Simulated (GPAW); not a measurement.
# CO in line between two Sb chains: current against bias, fitted and tested on a withheld row

System: CO in line between two Sb chains, 8 Sb, 1 C and 1 O in the cell. Cell as run: a = 9.000, b = 9.000, c = 24.240 Å, angles 90.0, 90.0, 90.0°, 10 atoms. From the study “CO in line between two Sb chains: transmission at several levels”.

Method: GPAW LCAO, PAW setups; Landauer transmission from Green's functions with principal layers (ASE), zero bias; GPAW LCAO, PAW setups; Landauer transmission from Green's functions with principal layers (ASE), zero bias (GPAW 26.7.0). Settings shared by all rows: DZP basis, PBE, grid spacing 0.18 Å, smearing width 0.1 eV, energies (-2, 2, 0.05) eV, broadening 0.0001 eV, 1×1×3 SCF mesh, 20 k-points along the leads, period 5.5 Å, temperature 77 K. The geometry was built from estimated bond lengths and not relaxed, so the numbers describe this model structure. Spin-orbit coupling is left out, which matters for the heavy atoms here. The currents use the zero-bias T(E) throughout, which holds only while the bias is small against the distance to the nearest feature.

Current through one cell, from the zero-bias transmission. not self-consistent under bias; the bias window is split evenly.

The table, with one value held back:

| bias (V) | current (μA) |
| --- | --- |
| 0.1 | 13.3 |
| 0.2 | 26.6 |
| 0.5 | 65.7 |
| 1 | ? |
| 1.5 | 184.5 |
| 2 | 239.2 |

**Question.** What current should the row at bias = 1 V hold? Fit a suitable law to the other rows.

**Law.** With a transmission fixed at zero bias and a window split evenly, the current is odd in the bias: the first term is the conductance and the next ones follow the change of the transmission across the window. In symbols, I = c1 V + c3 V³ + c5 V⁵, with current in μA.

**Fit.** Least squares on 5 rows gives c1 = 132.878, c3 = -5.7688 and c5 = 0.61233.

| bias (V) | computed | fit | computed − fit |
| --- | --- | --- | --- |
| 0.1 | 13.3 | 13.28 | 0.02 |
| 0.2 | 26.6 | 26.53 | 0.07 |
| 0.5 | 65.7 | 65.74 | -0.04 |
| 1.5 | 184.5 | 184.50 | 0.00 |
| 2 | 239.2 | 239.20 | 0.00 |

In this fit the linear term is a conductance of 1.71 G₀ (G₀ = 77.48 μS).

**Prediction.** At bias = 1 V the law predicts 127.72 μA. The computed value is 127.5 μA, 0.22 below the prediction (0.2 % of it). The row lies between fitted rows, so this is an interpolation. The miss is 6.1 times the rms residual of the fit, 0.04.

Cost of the run (GPAW, transmission, PBE, LCAO, Sb8CO, 10 atoms, k-mesh 1×1×3, basis dzp, transverse mesh 1×1): 36 s of wall time on 1 thread of Arm Neoverse V2, shared host.

[Hosts, paths, dates, database ids (printed as entryN), source tags and the programs' standing remarks are cut or masked in the printed files.]
